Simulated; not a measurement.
Records of electronic-structure calculations. Some values are withheld and marked by numbers in brackets.

```cif
data_srcuni
_symmetry_space_group_name_H-M 'P-6m2'
_symmetry_Int_Tables_number 187
_cell_length_a 4.0547
_cell_length_b 4.0547
_cell_length_c 4.2612
_cell_angle_alpha 90.000
_cell_angle_beta 90.000
_cell_angle_gamma 120.000
_cell_volume 60.67
loop_
_atom_site_label
_atom_site_type_symbol
_atom_site_symmetry_multiplicity
_atom_site_Wyckoff_symbol
_atom_site_fract_x
_atom_site_fract_y
_atom_site_fract_z
_atom_site_occupancy
Sr1 Sr 1 a 0.00000 0.00000 0.00000 1
Cu1 Cu 1 d 0.33333 0.66667 0.50000 1
Ni1 Ni 1 f 0.66667 0.33333 0.50000 1
_calc_subject 'Electron–phonon scattering in SrCuNi in the AlB2 type'
_calc_method 'DFT PBEsol, scalar-relativistic, plane waves, PAW; PAW set soft_1'
_calc_program 'unnamed code'
_calc_settings_of_one_run 'cutoff 420 eV, 9×9×6 k-mesh, Methfessel-Paxton occupations, smearing width 0.2 eV, 12×12×12 scattering mesh, 3×3×2 q-mesh, PAW set soft 1'
_calc_cost '9 runs, 16 min in all on 4 threads of Intel Xeon 6975P-C (Granite Rapids), shared host (the runs of this entry)'
_calc_notes 'The structure was built from a prototype and need not be the compound’s stable phase. This run has no spin polarisation, although Ni can carry a moment. The program’s warnings: eigensolver not converged. The resistivity is not converged: the component that moves most changes by 18 % between the two finest meshes at 300 K. The structure is a hand-built model. In the run quoted no mode is imaginary at the wavevectors of the 3×3×2 mesh; wavevectors off that mesh are interpolated. Only scattering by harmonic phonons counts; impurities, grain boundaries and thermal expansion are left out. The structure was built by hand as an ordered model, and its stability against other phases was not tested.'
_calc_run 'PBEsol, q 3×3×2, k 9×9×6, scattering 12×12×12'
_calc_coupling_constant_lambda '0.112'
_calc_log_mean_phonon_energy_omega_log '14.2 meV'
_calc_states_at_the_fermi_level '0.831 states/eV/spin/cell'
_calc_resistivity_at_300_k '[1]'
_calc_drude_plasma_energy '4.58, 4.58, 3.35 eV (xx, yy, zz)'
_calc_resistivity_times_mean_free_path '11.4, 11.4, 29.2 × 10⁻¹⁶ Ω m² (xx, yy, zz)'
_calc_hall_coefficient_at_300_k '-35, -35, -2.4 (field along x, y, z) × 10⁻¹¹ m³/C'
_calc_change_between_its_two_finest_scattering_meshes 'λ 10 %, resistivity at 300 K 18 %'
_calc_time_of_that_run '5.9 min'
```

**Question.** What are the withheld values?

[1] resistivity at 300 K (SrCuNi in the AlB2 type): 6.10, 6.10, 14.5 μΩ cm (xx, yy, zz). The high-temperature form ρ = 2π k_B T λ_tr/(ħ ε₀ ω_p²) gives 6.55 μΩ cm along x at 300 K, against 6.10 from the Boltzmann equation.

[Logs are printed without paths, hosts, clocks, repeated set-up lines and the standing remarks that a program may print on its own settings, such as how far it seeks lower states.]

[Hosts, paths, dates, database ids (printed as entryN), source tags and the programs' standing remarks are cut or masked in the printed files.]
